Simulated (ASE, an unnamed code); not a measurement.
**Forces and charges in random wurtzite alloy of AlN and GaN (72 atoms)**

Wanted: forces, charges and levels of random wurtzite alloy of AlN and GaN (72 atoms).

Program: the unnamed code. Level of theory: Kohn-Sham DFT, PBEsol, PAW (set soft_2), plane waves. Results are calculated unless marked as measured.

### Step 1. Set-up

The cell holds 72 atoms: 18 Ga, 36 N and 18 Al. Cell: a = 9.451 Å, b = 9.452 Å, c = 10.167 Å, α = 90.0°, β = 90.0°, γ = 120.0°. It derives from AlN (wurtzite) and GaN, repeated 3×3×2. Wurtzite AlN, 3 x 3 x 2 conventional cells, 18 of 36 Al sites given to Ga at random (x = 0.500), lattice by Vegard's rule (a = 3.151 Å, c = 5.083 Å); not relaxed, displaced by a Gaussian of 0.02 Å.

Coordinates:

```xyz
72
Lattice="9.4515 0.0000 0.0000 -4.7257 8.1852 0.0000 0.0000 0.0000 10.1670" Properties=species:S:1:pos:R:3 pbc="T T T"
Ga    0.0067    0.0173    0.0108
N    -0.0149    1.8425    0.6163
Al   -0.0002    1.8184    2.5226
N     9.4134    0.0129    3.1425
Ga    0.0060    0.0132    5.0746
N    -0.0258    1.8372    5.7001
Al   -0.0129    1.8332    7.5972
N     0.0060    0.0386    8.2281
Al    7.8557    2.7534    0.0046
N    -1.6196    4.5205    0.6145
Al   -1.5935    4.5398    2.5265
N     7.8592    2.7385    3.1617
Ga   -1.5796    2.7646    5.0474
N    -1.5795    4.5409    5.7074
Al   -1.5998    4.5192    7.6244
N     7.8641    2.7418    8.2305
Ga    6.2738    5.4429   10.1400
N    -3.1470    7.2651    0.5951
Al   -3.1697    7.2793    2.5804
N     6.2805    5.4398    3.1475
Ga    6.2572    5.4343    5.1097
N    -3.1461    7.2741    5.7182
Ga   -3.1241    7.2858    7.6159
N    -3.1515    5.4868    8.2085
Al    3.1822    0.0086    0.0056
N     3.1736    1.8231    0.6065
Al    3.1488    1.8585    2.5232
N    -1.5948    8.1756    3.1727
Ga   -1.5630    8.1694    5.1043
N     3.1679    1.7954    5.6767
Al    3.1596    1.8172    7.6155
N     3.1355    0.0002    8.2586
Al    1.6109    2.7223   10.1609
N     1.5744    4.5695    0.6264
Al    1.5860    4.5209    2.5324
N     1.5690    2.7570    3.1842
Ga    1.5942    2.7470    5.1055
N     1.5946    4.6016    5.6924
Al    1.6151    4.5802    7.6444
N     1.5858    2.7479    8.2069
Ga   -0.0345    5.4547   10.1554
N    -0.0010    7.2752    0.6624
Al   -0.0135    7.2534    2.5425
N    -0.0142    5.4556    3.1490
Al   -0.0044    5.4478    5.0861
N    -0.0305    7.2704    5.7115
Ga    0.0066    7.2982    7.6132
N     0.0199    5.4817    8.2299
Ga    6.3202    0.0281    0.0183
N     6.3146    1.8430    0.5802
Ga    6.3150    1.8206    2.5249
N     1.5996    8.1700    3.1730
Ga    6.2943    0.0311    5.1102
N     6.2602    1.8485    5.7223
Ga    6.3529    1.8053    7.6609
N     6.3019    0.0287    8.2397
Al    4.7183    2.7259   10.1492
N     4.7160    4.5486    0.6361
Al    4.7080    4.5304    2.5330
N     4.7390    2.7224    3.1413
Ga    4.7137    2.7227    5.0512
N     4.7297    4.5689    5.7044
Al    4.7079    4.5418    7.6138
N     4.7162    2.7138    8.2526
Ga    3.1406    5.4554    0.0162
N     3.1535    7.3351    0.6101
Ga    3.1482    7.2558    2.5359
N     3.1694    5.4484    3.1520
Al    3.1786    5.4097    5.1126
N     3.1759    7.2692    5.6579
Ga    3.1413    7.2820    7.6124
N     3.1319    5.4488    8.2382
```

What the set-up can't give: The host structure and its lattice constant were typed by rule, without a check against the phase diagram. Only the Γ point is sampled, in a cell whose shortest periodic width is 8 Å.

### Step 2. Plane-wave single point

One self-consistent run at the given positions yields energy and forces.

input.yaml reads:

```yaml
crystal:
  lattice:
    - [9.4515, 0.0, 0.0]
    - [-4.72575, 8.18524, 0.0]
    - [0.0, 0.0, 10.167]
  atoms:
    - { symbol: Ga, position: [0.00176, 0.00211, 0.00106] }
    - { symbol: "N", position: [0.11097, 0.2251, 0.06062] }
    - { symbol: Al, position: [0.11106, 0.22216, 0.24812] }
    - { symbol: "N", position: [0.99676, 0.00158, 0.30909] }
    [... 62 atom lines left out ...]
    - { symbol: Ga, position: [0.77632, 0.88645, 0.24942] }
    - { symbol: "N", position: [0.66815, 0.66564, 0.31002] }
    - { symbol: Al, position: [0.66676, 0.66091, 0.50286] }
    - { symbol: "N", position: [0.78007, 0.88809, 0.5565] }
    - { symbol: Ga, position: [0.77718, 0.88965, 0.74874] }
    - { symbol: "N", position: [0.66421, 0.66569, 0.81029] }
kpoints:
  mp_grid: { grid: [1, 1, 1] }
hamiltonian:
  xc: pbesol
scf:
  occupations: { method: fermi_dirac, width: 0.05 }
output:
  forces: true
  stress: true
  populations: true
  dos:
    method: { smearing: { sigma: 0.08 } }
    de: 0.1
    projected: { site_lists: { Al: [Al], Ga: [Ga], "N": ["N"] } }
  eigenvalues: true
  write_density: true
  write_potential: true
  volumetric_format: npy
```

Launch:

```bash
$ dft run input.yaml --threads 8 --pin off --max-ram 15872MiB --backend cpu --events-out ev --progress --plain --runs-dir out
```

Numbers of over 12 decimals in the logs are rounded to 6 here.

The program printed:

```text
Engine: dft, aarch64-unknown-linux-gnu
Pseudopotentials: kind: paw
Pseudopotential: Ga, paw, valence charge 13, recommended cutoff 420 eV (normal), Ga.paw
Pseudopotential: N, paw, valence charge 5, recommended cutoff 420 eV (normal), N.paw
Pseudopotential: Al, paw, valence charge 3, recommended cutoff 420 eV (normal), Al.paw
[... 3 lines on functional and potentials left out ...]
Crystal: 72 atoms, lattice volume = 786.548 Å³
Basis set: ecut = 420 eV, 15357 PW (Γ), exchange–correlation on 128×128×144 points (8 copies of the dense FFT grid, shifted against one another)
Bands: 306, of which v1, the nominal top of the filled ones, is band 234 counted from 1 (233 counted from 0)
Symmetry: 1 space group operations
Space group: P1 (ITA 1), of the structure as read, at distance tolerance 9.2e-5 Å
k-points: 1
[... 10 lines on functional and potentials left out ...]
Initial density: superposition of atomic densities (neutral atoms: chi_scale 0, normalization atom), corrected by the library's trained network
Initial wavefunctions: pseudopotential atomic-orbital guess
Functional: x = pbesol(κ = 0.804, μ = 0.123457), c = pbesol(β = 0.046)
SCF iter   1: F=—  HF=-90512.378853 eV  |F-HF|=—  |Δ(HF+E_count)|=         —  Δρ=7.90e-3  dr2=4.36e-1  ethr=1.77e-3  ⟨swp⟩=6.0  Hψ=1211  notcnv=0  defer=7
preconditioner: auto → Resta (q_TF=auto, 2.502 Å⁻¹)  ε∞=4.4  [insulator: Δε(μ)=2.781 eV  Ē_g=15.456 eV  σ=0.050 eV  W_gap=1.00  n_scr=212 (ndim 8)  ℏωp=28.6 eV  f_vac=0.000  D(μ)=0.00/eV (n_scr^D=0)  ε∞_Penn≈4.4]
SCF iter   2: F=—  HF=-90512.256085 eV  |F-HF|=—  |Δ(HF+E_count)|=   1.23e-1  Δρ=1.95e-3  dr2=2.76e-2  ethr=9.32e-5  ⟨swp⟩=2.0  Hψ=428  notcnv=0  defer=63
SCF iter   3: F=—  HF=-90512.251723 eV  |F-HF|=—  |Δ(HF+E_count)|=   4.36e-3  Δρ=8.05e-4  dr2=5.59e-3  ethr=5.90e-6  ⟨swp⟩=2.0  Hψ=335  notcnv=0  defer=63
SCF iter   4: F=—  HF=-90512.250874 eV  |F-HF|=—  |Δ(HF+E_count)|=   8.49e-4  Δρ=2.65e-4  dr2=4.66e-4  ethr=1.19e-6  ⟨swp⟩=3.0  Hψ=477  notcnv=0  defer=63
SCF iter   5: F=—  HF=-90512.250724 eV  |F-HF|=—  |Δ(HF+E_count)|=   1.50e-4  Δρ=8.55e-5  dr2=6.79e-5  ethr=9.95e-8  ⟨swp⟩=2.0  Hψ=477  notcnv=0  defer=63
SCF iter   6: F=—  HF=-90512.250080 eV  |F-HF|=—  |Δ(HF+E_count)|=   6.44e-4  Δρ=3.08e-5  dr2=8.56e-6  ethr=1.45e-8  ⟨swp⟩=2.0  Hψ=534  notcnv=0  defer=63
SCF iter   7: F=—  HF=-90512.250078 eV  |F-HF|=—  |Δ(HF+E_count)|=   2.23e-6  Δρ=8.74e-6  dr2=6.00e-7  ethr=1.83e-9  ⟨swp⟩=2.0  Hψ=474  notcnv=0  defer=63
SCF iter   8: F=-90512.250078 eV  HF=-90512.250078 eV  |F-HF|=9.92e-9  |Δ(HF+E_count)|=   6.27e-8  Δρ=2.55e-6  dr2=5.63e-8  ethr=2.14e-11  ⟨swp⟩=16.0  Hψ=2465  notcnv=0
SCF 1 converged in 8 iterations: F = -90512.250078 eV  dr2 = 5.63e-8
  greatest PAW one-centre occupation: 0.996 electrons in one spin orbital (limit 2), on the Ga atom at site 22 (counted from 0), in its partial waves of l = 2
SCF converged after 8 iterations
Free energy (F): -90512.250078 eV
Harris-Foulkes:  -90512.250078 eV  (|F-HF|=9.92e-9)
Internal energy: -90512.250078 eV  (E = F + TS)
E sigma→0 (E₀):  -90512.250078 eV
Fermi energy:    9.934321 eV
--- Per-component energies (eV) ---
  E_band       = 14.221768
  E_kinetic    = 7314.724542
  E_local      = -48859.035711  (includes V_loc(G=0)·N_el)
  E_nonlocal   = 9560.211101
  E_hartree    = 22319.158410
  E_xc         = -4110.850552
  E_vxc        = -4344.657359  (∫ρ·V_xc dr)
  E_paw        = -47772.034480  (= ΣΔE_a)
  E_vpaw       = -8295.344768  (= ΣTr[D̂ρ^β])
  E_aug_tail   = 0.002041  (compensation charges beyond the density's cutoff)
  E_ewald      = -28981.315091
  E_core_change = 16.889661  (= ΣΔE_core)
  E_smearing   = -0.000000  (= −TS)
  E_closure    = -0.000000  (closes the sum)
  Σ components = -90512.250078   (vs F -90512.250078, Δ=0.00e0)
--- Forces (eV/Å), atoms counted from 1 ---
  atom   1  Ga     0.29589350    -0.00353860    -0.46972736
  atom   2  N      0.43924568     0.98672798     0.10625361
  atom   3  Al    -0.17265893     0.15081768     0.48158726
  atom   4  N      1.32899638     0.46221172    -0.46377808
  atom   5  Ga     0.01031217     0.02422097    -0.00932347
  atom   6  N      0.43007946     0.08876405     0.51021731
  atom   7  Al     0.26544298     0.08448323     0.47990955
  atom   8  N     -0.20179339     0.33687914    -0.21433748
  atom   9  Al     0.47592107    -0.42416427    -0.23677998
  atom  10  N      0.42018542    -0.24310603     0.36629078
  atom  11  Al    -0.01904195     0.35507694     0.43351490
  atom  12  N      1.00924221     0.29239022    -1.18108150
  atom  13  Ga    -0.36836715    -0.60027687     0.59588697
  atom  14  N      0.59956471     0.71714259     0.48624406
[...]
atom  71  Ga     0.49858993     0.10570915    -0.11366500
  atom  72  N      0.73615394    -0.26057039    -0.34777739
  max |Σ_I F_I| component: 1.03e-5 eV/Å
--- Stress (GPa, compression-positive) ---
        1.007760       0.236307       0.185202
        0.236309       0.932635      -0.271786
        0.185199      -0.271801      -0.145478
  P = ⅓ Tr σ = 0.5983 GPa (5.983 kbar)
--- Band table (eV) ---
  k-point 0: bands = ["-7.2292", "-6.6785", "-6.6227", "-6.4819", [... 290 levels ...], "17.4639", "17.5252", "17.5446", "17.6337", "17.7058", "17.7239", "17.7782", "17.8622", "17.8770", "17.9492", "18.2138", "18.2749"]
--- Löwdin populations: 72 sites ---
  site symbol       q [e]
     0     Ga     12.2538
     1      N      5.9371
     2     Al      1.9057
[...]
71      N      5.8829
  spilling = 0.003977 (of n_electrons = 468.000000)
```

Run time: 5.4 s. Hardware: 8 threads of Arm Neoverse V2, shared host; peak memory 1.1 GiB; 37 s of CPU time.

Numbers from this run:

| Property | Result |
| --- | --- |
| free energy | -90512.2501 eV |
| free energy per atom | -1257.1146 eV/atom |
| SCF cycles | 8 |
| pressure | 0.5983 GPa |
| r.m.s. force component | 0.5407 eV/Å |
| longest force | 1.638 eV/Å |
| Fermi energy | 9.934 eV |
| gap (highest filled to lowest empty level) | 2.828 eV |
| spilling of the projection | 0.003977 |

Length of the force by element:

| element | coordination | atoms | mean length of the force (eV/Å) | spread | least | most |
| --- | --- | --- | --- | --- | --- | --- |
| Al | all | 18 | 0.715 | 0.315 | 0.187 | 1.52 |
| Ga | all | 18 | 0.622 | 0.359 | 0.0279 | 1.46 |
| N | all | 36 | 1.02 | 0.396 | 0.260 | 1.64 |

Löwdin charges by element (they lack the spilled electrons, 0.026 e an atom on average):

```csv
element,coordination,atoms,mean charge (e),spread,least,most
Al,all,18,1.09,0.0094,1.07,1.11
Ga,all,18,0.754,0.006,0.744,0.764
N,all,36,-0.872,0.0723,-1.01,-0.735
```

Charge against the make-up of the first shell:

| Ga neighbours of N | atoms | mean charge (e) |
| --- | --- | --- |
| 0 | 3 | -1.00 |
| 1 | 8 | -0.938 |
| 2 | 15 | -0.874 |
| 3 | 6 | -0.804 |
| 4 | 4 | -0.737 |

States in the cell by windows of 1 eV, zero at the Fermi level; the larger projections on atomic orbitals stand beside the total:

| from (eV) | to (eV) | total | N p | Al p | Ga p | N s | Ga d |
| --- | --- | --- | --- | --- | --- | --- | --- |
| -18 | -17 | 2.0 | 0.0 | 0.0 | 0.0 | 1.0 | 0.0 |
| -17 | -16 | 25.4 | 0.1 | 1.5 | 3.1 | 10.6 | 7.5 |
| -16 | -15 | 40.1 | 0.3 | 3.7 | 2.3 | 15.6 | 16.4 |
| -15 | -14 | 136.9 | 2.1 | 1.7 | 0.7 | 3.9 | 127.4 |
| -14 | -13 | 34.2 | 0.7 | 2.1 | 2.4 | 8.7 | 19.0 |
| -13 | -12 | 13.4 | 0.1 | 0.5 | 1.5 | 4.7 | 6.4 |
| -12 | -9 | 0.0 | 0.0 | 0.0 | 0.0 | 0.0 | 0.0 |
| -9 | -8 | 2.0 | 1.1 | 0.2 | 0.2 | 0.0 | 0.0 |
| -8 | -7 | 14.4 | 8.1 | 0.5 | 0.5 | 0.6 | 0.1 |
| -7 | -6 | 48.8 | 29.0 | 4.2 | 4.7 | 2.4 | 0.6 |
| -6 | -5 | 22.3 | 14.4 | 2.0 | 1.9 | 1.3 | 0.3 |
| -5 | -4 | 18.0 | 12.9 | 1.4 | 1.5 | 0.7 | 0.3 |
| -4 | -3 | 42.5 | 33.9 | 3.2 | 3.6 | 0.4 | 0.4 |
| -3 | -2 | 55.0 | 46.9 | 2.9 | 3.5 | 0.0 | 0.8 |
| -2 | -1 | 13.0 | 12.0 | 0.1 | 0.4 | 0.0 | 0.3 |
| -1 | 1 | 0.0 | 0.0 | 0.0 | 0.0 | 0.0 | 0.0 |
| 1 | 2 | 2.0 | 0.0 | 0.0 | 0.0 | 1.0 | 0.0 |
| 2 | 3 | 0.0 | 0.0 | 0.0 | 0.0 | 0.0 | 0.0 |
| 3 | 4 | 35.0 | 3.3 | 9.3 | 7.6 | 7.1 | 0.1 |
| 4 | 5 | 22.4 | 2.2 | 5.1 | 4.4 | 4.4 | 0.0 |

The curve was stored every 0.10 eV, coarse against its broadening of 0.08 eV, so these counts are rough.

The levels nearest the highest filled one (over half full), pooled over k-points and spins:

```csv
level less the highest filled one (eV),occupation
-0.568,2
-0.454,2
-0.396,2
-0.0706,2
-0.0118,2
0,2
2.83,0
4.72,0
4.80,0
4.82,0
4.87,0
4.91,0
```

Valence density in the ac plane at fractional y = 0.000, with atoms of Ga and N and Al within 0.2 Å of it. It is the smooth field of the valence electrons, not physical close to the nuclei.

Ten steps, logarithmic in the rise over the least value, from '_' (0 e/Å³) to '@' (37 e/Å³), each cell a mean:
```
%%++::________________________..--**%%++::______..--**
--::..__________......__________..::::::..________..::
::::..________..::--::..________..::--::..________..::
==--::______..--====--::______..::====--::______..::==
++==::..__....--==++==::........--==++==::..__....--==
==--::........::------::........::--==--::........::--
......................................................
______________________________________________________
______________________________________________________
....__........__........................__........__..
++--..........::==**==..........::++**--..........::==
@@**::........==%%@@##::........==%%@@**::........==%%
%%++::______..--**%%++::______..--##%%++::______..--##
--::..________..::--::..________..::--::..________..::
::::..________..::--::..________..::--::..________..::
==--::______..--====--::______..::======::..____..--==
++==::..____..--==++==::..____..--==++==::..__....--==
==--....____..::------....____..::------::........::--
....__________........__________..........__..........
______________________________________________________
______________________________________________________
....__......____________........__....................
++--..........________..........::==++--..........::==
@@##::........__________........==%%@@##::........==%%
```
Columns run along a (9.5 Å), rows up along c (10.2 Å). Atoms in or near the plane, at fractional coordinates: Ga at (0.00, 0.00), N at (0.00, 0.31), Ga at (0.00, 0.50), N at (0.00, 0.81), Al at (0.34, 0.00), N at (0.33, 0.31), Ga at (0.33, 0.50), N at (0.33, 0.81), Ga at (0.67, 0.00), N at (0.67, 0.31), Ga at (0.67, 0.50), N at (0.67, 0.81).

(Part 1 of 2 ends here.)

[Logs are printed without paths, hosts, clocks, repeated set-up lines and the standing remarks that a program may print on its own settings, such as how far it seeks lower states.]

[Hosts, paths, dates, database ids (printed as entryN), source tags and the programs' standing remarks are cut or masked in the printed files.]
